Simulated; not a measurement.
# SnPt (model cell, started as wurtzite): from the cell to its phonons

Wanted: phonon frequencies of SnPt (model cell, started as wurtzite) and what follows from them.

Method: DFT LDA, scalar-relativistic, plane waves, PAW.

The structure was built from a prototype and need not be the compound's stable phase.

## Step 1: Starting point

Symmetry: P6_3mc, No. 186, hexagonal system. The conventional cell has a = 4.336 Å, b = 4.336 Å, c = 7.081 Å, α = 90.00°, β = 90.00°, γ = 120.00°. Pt has 4 Sn at 2.66 Å nearest. Sn has 4 Pt at 2.66 Å nearest. Farther neighbours are not listed.

Coordinates:

```cif
data_structure
_symmetry_space_group_name_H-M 'P6_3mc'
_symmetry_Int_Tables_number 186
_cell_length_a 4.3364
_cell_length_b 4.3364
_cell_length_c 7.0814
_cell_angle_alpha 90.000
_cell_angle_beta 90.000
_cell_angle_gamma 120.000
_cell_volume 115.32
loop_
_atom_site_label
_atom_site_type_symbol
_atom_site_symmetry_multiplicity
_atom_site_Wyckoff_symbol
_atom_site_fract_x
_atom_site_fract_y
_atom_site_fract_z
_atom_site_occupancy
Pt1 Pt 2 b 0.33333 0.66667 0.00000 1
Sn1 Sn 2 b 0.33333 0.66667 0.37500 1
```

## Step 2: Rough relaxation

The start is far from rest, so a relaxation with loose tolerances brings it close first.

input.yaml

```yaml
crystal:
  lattice:
    - [4.33641, 0.0, 0.0]
    - [-2.16821, 3.75544, 0.0]
    - [0.0, 0.0, 7.08136]
  atoms:
    - { symbol: Pt, position: [0.333333, 0.666667, 0.0] }
    - { symbol: Pt, position: [0.666667, 0.333333, 0.5] }
    - { symbol: Sn, position: [0.333333, 0.666667, 0.375] }
    - { symbol: Sn, position: [0.666667, 0.333333, 0.875] }
kpoints:
  mp_grid: { grid: [6, 6, 4] }
hamiltonian:
  xc: lda
scf:
  occupations: { method: gaussian, width: 0.1 }
output:
  forces: true
  stress: true
  eigenvalues: true
relax:
  adjacent_minimum: "off"
  f_tol: 0.05
  max_steps: 80
  cell: { stress_tol: 0.5 }
```

Launch:

```bash
> dft run input.yaml --threads 4 --pin off --max-ram 7168MiB --backend cpu --events-out ev --progress --plain --runs-dir out
```

Numbers of over 12 decimals in the logs are rounded to 6 here.

What it wrote:

```text
[...]
cell:  # Å, volume = 94.3023 Å³
    - [4.553217, 3.031080362626176e-6, 0]
    - [-2.276611, 3.943200, 0]
    - [0, 0, 5.252368]
  atoms:
    - { symbol: Pt, position: [0.333333, 0.666667, -0.062517] }
    - { symbol: Pt, position: [0.666667, 0.333333, 0.437483] }
    - { symbol: Sn, position: [0.333333, 0.666667, 0.437517] }
    - { symbol: Sn, position: [0.666667, 0.333333, 0.937517] }
[key lines of the parts left out:]
SCF converged after 4 iterations
Free energy (F): -36249.789201 eV
Fermi energy:    12.485643 eV
P = ⅓ Tr σ = -0.1442 GPa (-1.442 kbar)
```

The job ended after 78 s (4 threads of Arm Neoverse N1, shared host; peak memory 0.41 GiB; 4 min of CPU time).

Relaxation path:

```
step  energy less that of the first step (eV)  largest force component (eV/Å)  pressure (GPa)  volume (Å³)
   1                                   0.0000                          0.0424           -8.04       115.32
   2                                  -0.3187                          0.0152            3.16       100.05
   3                                  -0.3461                          0.0148           -0.72       103.93
   4                                  -0.3492                          0.0189           -0.08       103.24
   5                                  -0.3555                          0.0324            0.44       102.62
   6                                  -0.3683                          0.0579            0.57       102.22
   7                                  -0.3899                          0.1165            0.59       101.57
   8                                  -0.4344                          0.2660            0.36       100.58
   9                                  -0.5821                          0.6111           -0.01        98.18
  10                                  -0.8032                          0.8739            0.21        95.27
  11                                  -0.8806                          0.1830            4.82        91.33
  12                                  -0.9622                          0.0021            0.08        94.07
  13                                  -0.9648                          0.0013           -0.15        94.30
 14*                                  -0.9634                          0.0014           -0.14        94.30
```

Relaxation steps marked * repeat the geometry before them on a plane-wave basis chosen anew for their cell, so energy and pressure can jump there.

The run keeps the 12 symmetry operations that it works with, so distortions that break them were not tested.

```csv
cell as run,before,after,change
a (Å),4.336,4.553,+5.0 %
b (Å),4.336,4.553,+5.0 %
c (Å),7.081,5.252,-25.8 %
volume (Å³/atom),28.83,23.58,-18.2 %
```

The atoms that moved most (Å, as changes of fractional coordinates times the final cell):

```
atom     dx     dy      dz  length
 Sn3  0.000  0.000   0.328   0.328
 Pt1  0.000  0.000  -0.328   0.328
 Pt2  0.000  0.000  -0.328   0.328
 Sn4  0.000  0.000   0.328   0.328
```

The relaxed structure:

```xyz
4
Lattice="4.5532 0.0000 0.0000 -2.2766 3.9432 0.0000 0.0000 0.0000 5.2524" Properties=species:S:1:pos:R:3 pbc="T T T"
Pt    0.0000    2.6288   -0.3284
Pt    2.2766    1.3144    2.2978
Sn    0.0000    2.6288    2.2980
Sn    2.2766    1.3144    4.9242
```

Numbers from this step:

| Property | Result |
| --- | --- |
| pressure | -0.1442 GPa |
| volume per atom | 23.58 Å³ |
| gap on the k-mesh | 0 eV |

In this step the volume went from 28.83 to 23.58 Å³/atom.

## Step 3: Bringing the structure to rest

The cell and atoms are relaxed, since residual forces and stress would shift the frequencies.

input.yaml

```yaml
crystal:
  lattice:
    - [4.553216915, 3.0311e-06, 0.0]
    - [-2.2766110825, 3.9432000018, 0.0]
    - [0.0, 0.0, 5.2523675796]
  atoms:
    - { symbol: Pt, position: [0.3333333333, 0.6666666667, -0.0625171271] }
    - { symbol: Pt, position: [0.6666666667, 0.3333333333, 0.4374828729] }
    - { symbol: Sn, position: [0.3333333333, 0.6666666667, 0.4375171271] }
    - { symbol: Sn, position: [0.6666666667, 0.3333333333, 0.9375171271] }
kpoints:
  mp_grid: { grid: [9, 9, 8] }
hamiltonian:
  xc: lda
scf:
  occupations: { method: gaussian, width: 0.1 }
output:
  forces: true
  stress: true
  eigenvalues: true
relax:
  adjacent_minimum: "off"
  f_tol: 0.005
  max_steps: 80
  cell: { stress_tol: 0.05 }
```

What it wrote:

```text
[...]
Crystal: 4 atoms, lattice volume = 94.302 Å³
Basis set: ecut = 420 eV, 1847 PW (Γ)
Bands: 39, of which v1, the nominal top of the filled ones, is band 32 counted from 1 (31 counted from 0)
Symmetry: 12 space group operations
[...]
k-points: 60 of 648 (time reversal used)
[...]
--- Relaxed structure (3 steps of the walk, 3 accepted, 1 SCFs on fresh bases) ---
[...]
cell:  # Å, volume = 94.3044 Å³
    - [4.556030, 3.0329670360352906e-6, 0]
    - [-2.278018, 3.945636, 0]
    - [0, 0, 5.246002]
  atoms:
    - { symbol: Pt, position: [0.333333, 0.666667, -0.062497] }
    - { symbol: Pt, position: [0.666667, 0.333333, 0.437503] }
    - { symbol: Sn, position: [0.333333, 0.666667, 0.437497] }
    - { symbol: Sn, position: [0.666667, 0.333333, 0.937497] }
[key lines of the parts left out:]
SCF converged after 4 iterations
Free energy (F): -36249.836966 eV
Fermi energy:    12.514407 eV
P = ⅓ Tr σ = -0.0227 GPa (-0.227 kbar)
```

Wall time 44 s (4 threads); peak memory 0.49 GiB.

The steps of the relaxation:

```
step  energy less that of the first step (eV)  largest force component (eV/Å)  pressure (GPa)  volume (Å³)
   1                                   0.0000                          0.0014           -0.05        94.30
   2                                  -0.0001                          0.0001            0.04        94.24
   3                                  -0.0001                          0.0003           -0.02        94.30
  4*                                  -0.0001                          0.0003           -0.02        94.30
```

Relaxation steps marked * repeat the geometry before them on a plane-wave basis chosen anew for their cell, so energy and pressure can jump there.

The run keeps the 12 symmetry operations that it works with, so distortions that break them were not tested.

```
conventional cell, symmetrised  before  after  change
                         a (Å)   4.553  4.556  +0.1 %
                         b (Å)   4.553  4.556  +0.1 %
                         c (Å)   5.252  5.246  -0.1 %
              volume (Å³/atom)   23.58  23.58  +0.0 %
```

This step gave:

```yaml
pressure: -0.02274 GPa
```

In this step the volume went from 23.58 to 23.58 Å³/atom.

## Step 4: Tight relaxation

Phonons need a cell at rest on their own settings, so the relaxation is repeated with tight tolerances on forces and stress on the k mesh and occupations of the first response run.

input.yaml

```yaml
crystal:
  lattice:
    - [4.556029846, 3.033e-06, 0.0]
    - [-2.2780175496, 3.9456360706, 0.0]
    - [0.0, 0.0, 5.2460015341]
  atoms:
    - { symbol: Pt, position: [0.3333333333, 0.6666666667, -0.0624966187] }
    - { symbol: Pt, position: [0.6666666667, 0.3333333333, 0.4375033813] }
    - { symbol: Sn, position: [0.3333333333, 0.6666666667, 0.4374966187] }
    - { symbol: Sn, position: [0.6666666667, 0.3333333333, 0.9374966187] }
kpoints:
  mp_grid: { grid: [10, 10, 8] }
hamiltonian:
  xc: lda
scf:
  occupations: { method: methfessel_paxton, width: 0.15 }
output:
  forces: true
  stress: true
  eigenvalues: true
relax:
  adjacent_minimum: "off"
  f_tol: 0.001
  max_steps: 60
  cell: { stress_tol: 0.01 }
```

What it wrote:

```text
[...]
Crystal: 4 atoms, lattice volume = 94.304 Å³
Basis set: ecut = 420 eV, 1847 PW (Γ)
Bands: 39, of which v1, the nominal top of the filled ones, is band 32 counted from 1 (31 counted from 0)
Symmetry: 24 space group operations
[...]
k-points: 70 of 800
[...]
--- Relaxed structure (4 steps of the walk, 4 accepted, 1 SCFs on fresh bases) ---
[...]
cell:  # Å, volume = 94.3486 Å³
    - [4.552702, 3.0307526339460302e-6, 0]
    - [-2.276353, 3.942754, 0]
    - [0, 0, 5.256137]
  atoms:
    - { symbol: Pt, position: [0.333333, 0.666667, -0.062500] }
    - { symbol: Pt, position: [0.666667, 0.333333, 0.437500] }
    - { symbol: Sn, position: [0.333333, 0.666667, 0.437500] }
    - { symbol: Sn, position: [0.666667, 0.333333, 0.9375] }
[key lines of the parts left out:]
SCF converged after 4 iterations
Free energy (F): -36249.828172 eV
Fermi energy:    12.518347 eV
P = ⅓ Tr σ = -0.0005 GPa (-0.005 kbar)
```

Elapsed: 40 s, on 4 threads; peak memory 0.52 GiB.

Step by step:

| step | energy less that of the first step (eV) | largest force component (eV/Å) | pressure (GPa) | volume (Å³) |
| --- | --- | --- | --- | --- |
| 1 | 0.0000 | 0.0000 | 0.07 | 94.30 |
| 2 | -0.0001 | 0.0000 | -0.05 | 94.39 |
| 3 | -0.0002 | 0.0000 | 0.04 | 94.31 |
| 4 | -0.0001 | 0.0000 | 0.00 | 94.35 |
| 5* | -0.0002 | 0.0000 | 0.00 | 94.35 |

Relaxation steps marked * repeat the geometry before them on a plane-wave basis chosen anew for their cell, so energy and pressure can jump there.

The run keeps the 24 symmetry operations that it works with, so distortions that break them were not tested.

```csv
"conventional cell, symmetrised",before,after,change
a (Å),4.556,4.553,-0.1 %
b (Å),4.556,4.553,-0.1 %
c (Å),5.246,5.256,+0.2 %
volume (Å³/atom),23.58,23.59,+0.0 %
```

This step gave:

```yaml
pressure: -4.65e-4 GPa
volume_per_atom: 23.59 Å³
```

The forces vanish by symmetry and the pressure is 0.000 GPa, within the tolerances set. The cell now holds 23.59 Å³/atom. Within 0.01 Å the structure now has space group P6_3/mmc, not the P6_3mc of the start.

## Step 5: Zone-centre response

The zone centre comes first: it holds the modes that light can see, as far as symmetry allows. No field response is asked, since the mesh shows no gap.

input.yaml, the sections that differ from step 4:

```yaml
crystal:
  lattice:
    - [4.5527016667, 3.0308e-06, 0.0]
    - [-2.2763534581, 3.9427537838, 0.0]
    - [0.0, 0.0, 5.2561365379]
  atoms:
    - { symbol: Pt, position: [0.3333333333, 0.6666666667, -0.0625] }
    - { symbol: Pt, position: [0.6666666667, 0.3333333333, 0.4375] }
    - { symbol: Sn, position: [0.3333333333, 0.6666666667, 0.4375] }
    - { symbol: Sn, position: [0.6666666667, 0.3333333333, 0.9375] }
output:
  eigenvalues: true
phonons:
  method: dfpt
# kpoints, hamiltonian, scf: as in step 4
# relax: removed
```

What it wrote:

```text
[...]
Crystal: 4 atoms, lattice volume = 94.349 Å³
Basis set: ecut = 420 eV, 1847 PW (Γ), exchange–correlation on 64×64×80 points (8 copies of the dense FFT grid, shifted against one another)
Bands: 39, of which v1, the nominal top of the filled ones, is band 32 counted from 1 (31 counted from 0)
Symmetry: 24 space group operations
k-points: 227 of 800 (irreducible under 2 space group operations, time reversal used)
[...]
SCF iter   1: F=—  HF=-36249.841096 eV  |F-HF|=—  |Δ(HF+E_count)|=         —  Δρ=7.74e-3  dr2=3.84e-2  ethr=1.77e-3  ⟨swp⟩=6.6  Hψ=35369  notcnv=0  defer=15
[...]
SCF iter   9: F=-36249.828173 eV  HF=-36249.828173 eV  |F-HF|=2.18e-11  |Δ(HF+E_count)|=  7.28e-12  S|Δr|=    0.00e0  Δρ=1.85e-8  dr2=2.58e-13  ethr=1.00e-12  ⟨swp⟩=10.8  Hψ=44621  notcnv=0
SCF 1 converged in 9 iterations: F = -36249.828173 eV  dr2 = 2.58e-13
[...]
DFPT response loops at Γ: preconditioner auto → Kerker (q_TF=auto, 2.557 Å⁻¹) (partly filled bands, converged f_vac=0.090); β = 1.00, the filter's whole step (`scf.mixing.beta` (0.50) is not read by the response loops under this deck's `scf.mixing.preconditioner`; to damp them name `kerker` or `kerker_dos`, under which they read `scf.mixing.beta`, and type it under 1.00, their step now; both keys bind the ground state too); Broyden in place of MSR1
SCF converged after 9 iterations
[...]
Free energy (F): -36249.828173 eV
[...]
Internal energy: -36249.825227 eV  (E = F + TS)
E sigma→0 (E₀):  -36249.827436 eV
Entropy (-TS):   -0.002946 eV (-0.736 meV/atom)
Fermi energy:    12.518347 eV
[...]
--- Band table (eV; the first three rows and the last of 227) ---
  k-point 0: bands = [... 28 lower, 10.0901, 10.0901, 11.9065, 14.1985, 14.1985, 14.6811, 15.7473, 17.7379, ... 3 higher]
  k-point 1: bands = [... 28 lower, 10.1023, 10.1023, 12.7922, 14.3252, 14.3252, 14.6647, 15.4001, 17.7437, ... 3 higher]
  k-point 2: bands = [... 28 lower, 10.1104, 10.1104, 14.3261, 14.6925, 14.6925, 14.7743, 14.9025, 17.4234, ... 3 higher]
  k-point 226: bands = [... 28 lower, 10.1797, 10.2398, 10.9755, 11.3324, 12.4797, 13.8384, 14.5427, 15.3516, ... 3 higher]
--- Phonons (Γ-DFPT): 4 representative perturbations + reference, on 227 of 800 k-points (Σ response iterations 12) ---
  k mesh reduced under 2 symmetry operations, with k and −k counted as one. Each operation leaves every solved perturbation unchanged. A smaller set is not used because it would not reduce the number of displacements times k-points to solve
  ASR residual: 6.735e-5 → 0.000e0 eV/Å²; symmetrization residual: 2.917e-4 eV/Å²
  ASR residual per site (eV/Å²): 5.29e-5 5.29e-5 6.74e-5 6.74e-5
  Γ frequencies (cm⁻¹): -73.59 -32.94 -32.94 0.00 0.00 0.00 168.90 168.90 171.43 180.19 180.19 201.64
  non-analytic LO–TO correction: not included (Born effective charges unavailable; polar crystals: no LO–TO splitting at Γ)
```

It took 4.1 min on 4 threads; peak memory 2.5 GiB; 13 min of CPU time.

Reading the cycles: dr2 is the Hartree energy of the density residual (eV), the measure of convergence; HF is the Harris–Foulkes estimate of the energy, which meets the free energy F at convergence.

Numbers from this step:

- sum-rule residual before enforcement: 6.74e-5 eV/Å²
- point group: 6/mmm
- highest optical mode at the zone centre (no LO-TO term): 201.6 cm⁻¹
- lowest optical zone-centre mode: -73.59 cm⁻¹

Patterns of degenerate modes are one choice out of their space. Modes at Γ, with each element's share of the kinetic energy (negative means imaginary):

```csv
mode,frequency (cm⁻¹),symmetry,Pt %,Sn %
1,-73.6,B1g,60,40
2,-32.9,E2g,64,36
3,-32.9,E2g,64,36
4,0.0,acoustic,62,38
5,0.0,acoustic,62,38
6,0.0,acoustic,62,38
7,168.9,E1u,38,62
8,168.9,E1u,38,62
9,171.4,A2u,38,62
10,180.2,E2g,36,64
11,180.2,E2g,36,64
12,201.6,B1g,40,60
```

Displacements in mode 1 (-73.6 cm⁻¹), the largest set to 1:
```
Pt1  0.00  0.00  0.95
Pt2  0.00  0.00 -0.95
Sn3  0.00  0.00  1.00
Sn4  0.00  0.00 -1.00
```

Displacements in mode 10 (180.2 cm⁻¹), the largest set to 1:
```
Pt1 -0.58 -0.07  0.00
Pt2  0.58  0.07  0.00
Sn3 -1.00 -0.12  0.00
Sn4  1.00  0.12  0.00
```

Before it was imposed, the acoustic sum rule was missed by 6.7e-5 eV/Å². Small misses are needed for a sound result but don't prove that mesh and cutoff are converged. The lowest optical mode is imaginary, 73.6i cm⁻¹, so the energy falls along it.

(Part 1 of 2 ends here.)

[Logs are printed without paths, hosts, clocks, repeated set-up lines and the standing remarks that a program may print on its own settings, such as how far it seeks lower states.]

[Hosts, paths, dates, database ids (printed as entryN), source tags and the programs' standing remarks are cut or masked in the printed files.]
